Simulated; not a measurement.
# SrTiO3 (001), TiO2 faces on Al(100): work function and capacitance, part 4 of 5

Wanted: Δφ, ε and EOT of SrTiO3 (001), TiO2 faces on Al(100).

Plane-wave DFT, PBE-D3(BJ), built-in PAW (the session's first sound run).

So far, work function, upper face (eV): step 2 (the bare metal) 4.25; step 3 (16 atoms, units 1) 3.81; step 7 (21 atoms, units 2) 4.03.

**10. Response with the atoms held, 21 atoms, units 2**

This step: plane-wave DFT, PBE-D3(BJ), built-in PAW; a film on a metal in a field, atoms held.

This step gave:

```
equivalent conductor thickness p/(ε₀AE) : 18.29 Å
distance between the outer atoms        : 16.08 Å
vacuum-equivalent thickness             : -0.5278 Å
film thickness                          : 9.854 Å
```

Local field over the applied field, running mean. From the potentials at -0.1 and 0.1 V/Å; running mean over 2.085 and then 3.905 Å. The local field over applied field by z:

| z (Å) | local field over applied field |
| --- | --- |
| 4.5 | 0.976 |
| 5.0 | 0.946 |
| 5.5 | 0.891 |
| 6.0 | 0.809 |
| 6.5 | 0.704 |
| 7.0 | 0.584 |
| 7.5 | 0.458 |
| 8.0 | 0.337 |
| 8.5 | 0.226 |
| 9.0 | 0.132 |
| 9.5 | 0.0635 |
| 10.0 | 0.0230 |
| 10.5 | 0.00468 |
| 11.0 | -4.6e-5 |
| 11.5 | 1.5e-4 |
| 12.0 | 4.1e-4 |
| 12.5 | 2.3e-4 |
| 13.0 | 4.5e-4 |
| 13.5 | 8.0e-4 |
| 14.0 | 7.5e-4 |
| 14.5 | 6.8e-4 |
| 15.0 | 9.3e-4 |
| 15.5 | 0.00156 |
| 16.0 | 0.00252 |
| 16.5 | 0.00365 |
| 17.0 | 0.00482 |
| 17.5 | 0.00583 |
| 18.0 | 0.00674 |
| 18.5 | 0.00822 |
| 19.0 | 0.0114 |
| 19.5 | 0.0183 |
| 20.0 | 0.0286 |
| 20.5 | 0.0406 |
| 21.0 | 0.0533 |
| 21.5 | 0.0649 |
| 22.0 | 0.0750 |
| 22.5 | 0.0849 |
| 23.0 | 0.0973 |
| 23.5 | 0.119 |
| 24.0 | 0.157 |
| 24.5 | 0.218 |
| 25.0 | 0.303 |
| 25.5 | 0.405 |
| 26.0 | 0.517 |
| 26.5 | 0.631 |
| 27.0 | 0.740 |
| 27.5 | 0.835 |
| 28.0 | 0.909 |
| 28.5 | 0.957 |
| 29.0 | 0.982 |
| 29.5 | 0.994 |

The induced electron density oscillates, so the rows of the table below give means over windows of 1 Å about each position, cut where the curve ends. Its maxima inside the range that stand out by 2 % of the span (Å: e/Å³ per V/Å): 7.7: 0.00367, 9.9: 4.2e-4, 11.8: 2.0e-4, 15.5: 7.3e-5, 17.3: 1.3e-4, 19.3: 1.3e-4, 21.1: 7.0e-5, 22.6: 7.1e-4, 24.4: 2.2e-4. Its minima: 8.9: -7.5e-4, 10.8: -2.9e-4, 14.3: -9.3e-5, 16.9: -1.3e-4, 17.7: -1.8e-4, 20.9: -4.9e-4, 21.7: -0.00136, 23.8: -3.4e-4, 25.8: -0.00378.

Electrons, planar mean, per unit field. Table of induced electron density by z; means over each step:

| z (Å) | induced electron density (e/Å³ per V/Å) |
| --- | --- |
| 5 | 8.9e-5 |
| 6 | 5.4e-4 |
| 7 | 0.00226 |
| 8 | 0.00284 |
| 9 | -3.5e-4 |
| 10 | 2.3e-4 |
| 11 | -1.6e-4 |
| 12 | 1.0e-4 |
| 13 | -2.2e-5 |
| 14 | -2.9e-5 |
| 15 | 5.4e-6 |
| 16 | 3.5e-5 |
| 17 | -1.9e-5 |
| 18 | -9.7e-5 |
| 19 | 6.5e-5 |
| 20 | 9.2e-6 |
| 21 | -2.8e-4 |
| 22 | -4.8e-4 |
| 23 | 3.8e-4 |
| 24 | -8.0e-5 |
| 25 | -7.0e-4 |
| 26 | -0.00316 |
| 27 | -0.00103 |
| 28 | -1.5e-4 |
| 29 | -1.6e-5 |

From the metal's top layer to the film's top atom it is 9.9 Å, gap included. Seen from far outside, the potential is that of a bare conductor whose surface lies 0.53 Å over the top atom: the vacuum-equivalent thickness, -0.53 Å.

**11. Film on the metal, relaxed, 26 atoms, units 3**

This step: plane-wave DFT, PBE-D3(BJ), built-in PAW.

System of this step: 3 units of SrTiO3 (001), TiO2 faces on Al(100). The cell holds 26 atoms: 8 Al, 4 Ti, 11 O and 3 Sr. Cell: a = 3.905 Å, b = 3.905 Å, c = 37.970 Å, α = 90.0°, β = 90.0°, γ = 90.0°. Regions: metal, 8 atoms (8 Al); film, 18 atoms (4 Ti, 11 O and 3 Sr). Vacuum lies along c.

The next thickness, treated alike, to see whether the work function has settled and what the added layers screen.

The input, input.yaml:

```yaml
crystal:
  lattice:
    - [3.905, 0.0, 0.0]
    - [0.0, 3.905, 0.0]
    - [0.0, 0.0, 37.9698006161]
  atoms:
    - { symbol: Al, position: [0.0, 0.5, 0.2370304783] }
    - { symbol: Al, position: [0.5, 0.0, 0.2370304783] }
    - { symbol: Al, position: [0.0, 0.0, 0.2919407887] }
    - { symbol: Al, position: [0.5, 0.5, 0.2919407887] }
    - { symbol: Al, position: [0.0, 0.5, 0.3468510991] }
    - { symbol: Al, position: [0.5, 0.0, 0.3468510991] }
    - { symbol: Al, position: [0.0, 0.0, 0.4017614096] }
    - { symbol: Al, position: [0.5, 0.5, 0.4017614096] }
    - { symbol: Ti, position: [0.5, 0.0, 0.4544348492] }
    - { symbol: O, position: [0.0, 0.0, 0.4544348492] }
    - { symbol: O, position: [0.5, 0.5, 0.4544348492] }
    - { symbol: Sr, position: [0.0, 0.5, 0.5058572946] }
    - { symbol: O, position: [0.5, 0.0, 0.5058572946] }
    - { symbol: Ti, position: [0.5, 0.0, 0.55727974] }
    - { symbol: O, position: [0.0, 0.0, 0.55727974] }
    - { symbol: O, position: [0.5, 0.5, 0.55727974] }
    - { symbol: Sr, position: [0.0, 0.5, 0.6087021854] }
    - { symbol: O, position: [0.5, 0.0, 0.6087021854] }
    - { symbol: Ti, position: [0.5, 0.0, 0.6601246309] }
    - { symbol: O, position: [0.0, 0.0, 0.6601246309] }
    - { symbol: O, position: [0.5, 0.5, 0.6601246309] }
    - { symbol: Sr, position: [0.0, 0.5, 0.7115470763] }
    - { symbol: O, position: [0.5, 0.0, 0.7115470763] }
    - { symbol: Ti, position: [0.5, 0.0, 0.7629695217] }
    - { symbol: O, position: [0.0, 0.0, 0.7629695217] }
    - { symbol: O, position: [0.5, 0.5, 0.7629695217] }
kpoints:
  mp_grid: { grid: [10, 10, 1] }
hamiltonian:
  xc: pbe
  dispersion: d3bj
scf:
  occupations: { method: fermi_dirac, width: 0.1 }
  convergence: { dr2_threshold: 1.0e-09 }
efield:
  axis: 3
  dipole_correction: true
  ramp_position: 0.97
  ramp_width: 0.06
relax:
  f_tol: 0.01
  max_steps: 90
  constraints: [{ sites: [0, 1, 2, 3] }]
output:
  write_potential: true
  write_density: true
  volumetric_format: npy
```

The run is started by

```sh
> dft run input.yaml --threads 8 --pin off --max-ram 12288MiB --backend cpu --events-out ev --progress --plain --runs-dir out
```

Numbers of over 12 decimals in the logs are rounded to 6 here.

Log:

```text
[...]
Crystal: 26 atoms, lattice volume = 579.002 Å³
Basis set: ecut = 420 eV, 11407 PW (Γ), exchange–correlation on 54×54×512 points (8 copies of the dense FFT grid, shifted against one another)
Bands: 110, of which v1, the nominal top of the filled ones, is band 84 counted from 1 (83 counted from 0)
Symmetry: 8 space group operations
[...]
- { symbol: O, position: [1.776733371919996e-18, 0, 0.661065] }
    - { symbol: O, position: [0.500000, 0.500000, 0.661065] }
    - { symbol: Sr, position: [1.013159319439764e-17, 0.500000, 0.716910] }
    - { symbol: O, position: [0.500000, 0, 0.713399] }
    - { symbol: Ti, position: [0.500000, 0, 0.762136] }
    - { symbol: O, position: [2.8258452767524445e-18, 0, 0.764465] }
    - { symbol: O, position: [0.500000, 0.500000, 0.764465] }
[key lines of the parts left out:]
SCF converged after 10 iterations
Free energy (F): -31206.277977 eV
Fermi energy:    4.409036 eV
Dipole field:    D = 0.006249 V/Å  (p = 0.019996 e·Å, saw-weighted, corrected)
Work function:   Φ+ = 4.1051 eV   Φ− = 4.3424 eV
```

It took 5.7 min on 8 threads of Arm Neoverse V1, shared host; peak memory 3 GiB; 45 min of CPU time.

Step by step:

| step | energy less that of the first step (eV) | largest force component (eV/Å) |
| --- | --- | --- |
| 1 | 0.0000 | 1.9533 |
| 2 | -0.1327 | 1.8078 |
| 3 | 0.0652 | 4.7496 |
| 4 | -0.2274 | 0.3222 |
| 5 | -0.2262 | 0.4102 |
| 6 | -0.2450 | 0.1737 |
| 7 | -0.2428 | 0.2872 |
| 8 | -0.2502 | 0.0572 |
| 9 | -0.2508 | 0.0411 |
| 10 | -0.2509 | 0.0105 |
| 11 | -0.2509 | 0.0057 |

Relaxation steps 3, 5, 7 were tried and not accepted.

The run keeps the 8 symmetry operations that it works with, so distortions that break them were not tested.

The atoms that moved most (Å):

| atom | dx | dy | dz | length |
| --- | --- | --- | --- | --- |
| Sr22 | 0.000 | 0.000 | 0.204 | 0.204 |
| Sr17 | 0.000 | 0.000 | 0.109 | 0.109 |
| Sr12 | 0.000 | 0.000 | 0.105 | 0.105 |
| O10 | 0.000 | 0.000 | -0.091 | 0.091 |
| O11 | 0.000 | 0.000 | -0.091 | 0.091 |
| Ti14 | 0.000 | 0.000 | 0.072 | 0.072 |
| O23 | 0.000 | 0.000 | 0.070 | 0.070 |
| Ti9 | 0.000 | 0.000 | 0.059 | 0.059 |

Running mean over 2.085 and then 3.905 Å of the planar mean; the ramp of the sawtooth is left out. Electron's electrostatic potential energy less the Fermi level against z:

z (Å), electron's electrostatic potential energy less the Fermi level (eV) and a bar from the least value:
```
        4       4.34 ##############################
        5       4.26 ##############################
        6       3.61 ############################
        7       1.80 ########################
        8      -0.51 ###################
        9      -2.77 #############
       10      -4.37 #########
       11      -4.81 ########
       12      -4.87 ########
       13      -4.91 ########
       14      -4.94 ########
       15      -5.37 #######
       16      -5.91 ######
       17      -6.81 ####
       18      -7.90 #
       19      -8.37 
       20      -8.37 
       21      -8.32 
       22      -8.26 
       23      -8.22 
       24      -8.09 #
       25      -7.92 #
       26      -7.95 #
       27      -7.98 #
       28      -7.28 ###
       29      -4.70 #########
       30      -1.28 #################
       31       1.73 ########################
       32       3.66 ############################
       33       4.09 #############################
       34       4.10 #############################
```

The relaxation took 11 steps and lowered the energy by 0.25 eV; the largest force on the free atoms ends at 0.0057 eV/Å.

By hand: a sheet of dipoles makes a step −p/(ε₀A) in the electron's potential. With e/ε₀ = 180.95 V·Å, p = 0.02000 e·Å and A = 15.25 Å², that is −180.95 × (0.02000) / 15.25 = -0.237 eV, and the two vacuum levels of the run differ by -0.237 eV.

The work function is now 4.11 eV, -0.14 eV from the bare metal.

**12. Atoms held, 26 atoms, units 3, field 0.1 V/Å**

The input, input.yaml:

```yaml
crystal:
  lattice:
    - [3.905, 0.0, 0.0]
    - [0.0, 3.905, 0.0]
    - [0.0, 0.0, 37.9698006161]
  atoms:
    - { symbol: Al, position: [0.0, 0.5, 0.2370304783] }
    - { symbol: Al, position: [0.5, 0.0, 0.2370304783] }
    - { symbol: Al, position: [0.0, 0.0, 0.2919407887] }
    - { symbol: Al, position: [0.5, 0.5, 0.2919407887] }
    - { symbol: Al, position: [0.0, 0.5, 0.3482469705] }
    - { symbol: Al, position: [0.5, 0.0, 0.3455726678] }
    - { symbol: Al, position: [0.0, 0.0, 0.4009562573] }
    - { symbol: Al, position: [0.5, 0.5, 0.4009562573] }
    - { symbol: Ti, position: [0.5, 0.0, 0.4559852649] }
    - { symbol: O, position: [0.0, 0.0, 0.4520355945] }
    - { symbol: O, position: [0.5, 0.5, 0.4520355945] }
    - { symbol: Sr, position: [0.0, 0.5, 0.5086176511] }
    - { symbol: O, position: [0.5, 0.0, 0.5053807867] }
    - { symbol: Ti, position: [0.5, 0.0, 0.5591679773] }
    - { symbol: O, position: [0.0, 0.0, 0.5570948233] }
    - { symbol: O, position: [0.5, 0.5, 0.5570948233] }
    - { symbol: Sr, position: [0.0, 0.5, 0.6115813457] }
    - { symbol: O, position: [0.5, 0.0, 0.6095162048] }
    - { symbol: Ti, position: [0.5, 0.0, 0.6614030051] }
    - { symbol: O, position: [0.0, 0.0, 0.6610651264] }
    - { symbol: O, position: [0.5, 0.5, 0.6610651264] }
    - { symbol: Sr, position: [0.0, 0.5, 0.7169101305] }
    - { symbol: O, position: [0.5, 0.0, 0.7133989636] }
    - { symbol: Ti, position: [0.5, 0.0, 0.7621360145] }
    - { symbol: O, position: [0.0, 0.0, 0.7644653537] }
    - { symbol: O, position: [0.5, 0.5, 0.7644653537] }
kpoints:
  mp_grid: { grid: [10, 10, 1] }
hamiltonian:
  xc: pbe
  dispersion: d3bj
scf:
  occupations: { method: fermi_dirac, width: 0.1 }
  convergence: { dr2_threshold: 1.0e-10 }
efield:
  axis: 3
  dipole_correction: true
  ramp_position: 0.97
  ramp_width: 0.06
  amplitude: 0.1
output:
  write_potential: true
  write_density: true
  volumetric_format: npy
```

Log:

```text
[...]
Crystal: 26 atoms, lattice volume = 579.002 Å³
Basis set: ecut = 420 eV, 11407 PW (Γ)
Bands: 110, of which v1, the nominal top of the filled ones, is band 84 counted from 1 (83 counted from 0)
Symmetry: 8 space group operations
[...]
k-points: 21 of 100
[...]
k-point 0: bands = [... 80 lower, 3.2678, 3.6737, 3.7268, 4.2524, 4.2999, 4.2999, 4.3406, 4.4341, ... 22 higher]
  k-point 1: bands = [... 80 lower, 3.3468, 3.7676, 4.0270, 4.3175, 4.4495, 4.5468, 4.5737, 4.6450, ... 22 higher]
  k-point 2: bands = [... 80 lower, 3.4094, 3.5836, 4.0297, 4.3787, 4.7571, 4.7863, 4.9384, 5.0421, ... 22 higher]
  k-point 20: bands = [... 80 lower, 2.0887, 2.1340, 2.3970, 3.2698, 3.7752, 4.3975, 5.0386, 5.0386, ... 22 higher]
[key lines of the parts left out:]
SCF converged after 24 iterations
Free energy (F): -31206.289611 eV
Fermi energy:    4.380794 eV
Dipole field:    D = 0.064670 V/Å  (p = 0.206930 e·Å, saw-weighted, corrected)
```

Elapsed: 77 s, on 8 threads; peak memory 3.3 GiB; 10 min of CPU time.

The dipole is 0.207 e·Å.

**13. Single point, 26 atoms, units 3, field -0.1 V/Å**

Edit input.yaml of step 12 so:

```diff
@@ -45,3 +45,3 @@
   ramp_width: 0.06
-  amplitude: 0.1
+  amplitude: -0.1
 output:
```

Log:

```text
[...]
Crystal: 26 atoms, lattice volume = 579.002 Å³
Basis set: ecut = 420 eV, 11407 PW (Γ)
Bands: 110, of which v1, the nominal top of the filled ones, is band 84 counted from 1 (83 counted from 0)
Symmetry: 8 space group operations
[...]
k-points: 21 of 100
[...]
k-point 0: bands = [... 80 lower, 3.3234, 3.7297, 3.7821, 4.3077, 4.3477, 4.3477, 4.3952, 4.4850, ... 22 higher]
  k-point 1: bands = [... 80 lower, 3.4025, 3.8234, 4.0831, 4.3653, 4.5037, 4.6020, 4.6182, 4.6953, ... 22 higher]
  k-point 2: bands = [... 80 lower, 3.4755, 3.6392, 4.0858, 4.4251, 4.7976, 4.8419, 4.9904, 5.0984, ... 22 higher]
  k-point 20: bands = [... 80 lower, 2.1260, 2.1894, 2.4375, 3.2271, 3.8356, 4.4617, 5.1000, 5.1000, ... 22 higher]
[key lines of the parts left out:]
SCF converged after 23 iterations
Free energy (F): -31206.285617 eV
Fermi energy:    4.435820 eV
Dipole field:    D = -0.052213 V/Å  (p = -0.167069 e·Å, saw-weighted, corrected)
```

Elapsed: 77 s, on 8 threads; peak memory 3.3 GiB; 10 min of CPU time.

The dipole is -0.167 e·Å.

**14. Response with the atoms held, 26 atoms, units 3**

This step: plane-wave DFT, PBE-D3(BJ), built-in PAW; a film on a metal in a field, atoms held.

Local field over the applied field, running mean. From the potentials at -0.1 and 0.1 V/Å; running mean over 2.085 and then 3.905 Å. The local field over applied field by z:

| z (Å) | local field over applied field |
| --- | --- |
| 5 | 0.945 |
| 6 | 0.809 |
| 7 | 0.583 |
| 8 | 0.337 |
| 9 | 0.132 |
| 10 | 0.0229 |
| 11 | 0 |
| 12 | 4.5e-4 |
| 13 | 2.7e-4 |
| 14 | 6.7e-4 |
| 15 | 6.6e-4 |
| 16 | 5.4e-4 |
| 17 | -2.0e-4 |
| 18 | -0.00134 |
| 19 | -0.00151 |
| 20 | 9.5e-4 |
| 21 | 0.00536 |
| 22 | 0.00967 |
| 23 | 0.0165 |
| 24 | 0.0361 |
| 25 | 0.0623 |
| 26 | 0.0847 |
| 27 | 0.108 |
| 28 | 0.169 |
| 29 | 0.318 |
| 30 | 0.532 |
| 31 | 0.752 |
| 32 | 0.915 |
| 33 | 0.984 |

From the metal's top layer to the film's top atom it is 13.8 Å, gap included. Seen from far outside, the potential is that of a bare conductor whose surface lies 0.48 Å over the top atom: the vacuum-equivalent thickness, -0.48 Å.

**15. Work function against thickness**

This step: plane-wave DFT, PBE-D3(BJ), built-in PAW; work function against the film's thickness.

The runs are now put side by side.

The work function, upper face by units of the film:

| units of the film | work function, upper face (eV) |
| --- | --- |
| 0.00 | 4.25 |
| 1.00 | 3.81 |
| 2.00 | 4.03 |
| 3.00 | 4.11 |

Table of dipole along the normal by units of the film:

| units of the film | dipole along the normal (e·Å) |
| --- | --- |
| 0.00 | -2.1e-4 |
| 1.00 | 0.0439 |
| 2.00 | 0.0264 |
| 3.00 | 0.0200 |

**16. Capacitance series, atoms held**

This step: plane-wave DFT, PBE-D3(BJ), built-in PAW; capacitance of a film on a metal against thickness, atoms held.

Films in series add their inverse capacitances, so the voltage drop grows with thickness at the rate 1/ε.

This step gave:

* slope: 0.02393
* ε of the interior: 41.79
* intercept of the fit: -0.7959 Å

The vacuum-equivalent thickness by film thickness:

| film thickness (Å) | vacuum-equivalent thickness (Å) |
| --- | --- |
| 5.90 | -0.671 |
| 9.85 | -0.528 |
| 13.80 | -0.482 |

By hand, from the thinnest and the thickest film: slope = (-0.482 − (-0.671)) / (13.802 − 5.902) = 0.024, so ε = 1/0.024 = 41.8. With the atoms held, so large a value is no dielectric constant: the film conducts in part.

[end of part 4 of 5]

[Logs are printed without paths, hosts, clocks, repeated set-up lines and the standing remarks that a program may print on its own settings, such as how far it seeks lower states.]

[Hosts, paths, dates, database ids (printed as entryN), source tags and the programs' standing remarks are cut or masked in the printed files.]

[Maps of the electrostatic potential energy from the program leave out the sawtooth potential of an applied field or a dipole correction, so their vacuum need not be flat; planar profiles and work functions include it.]
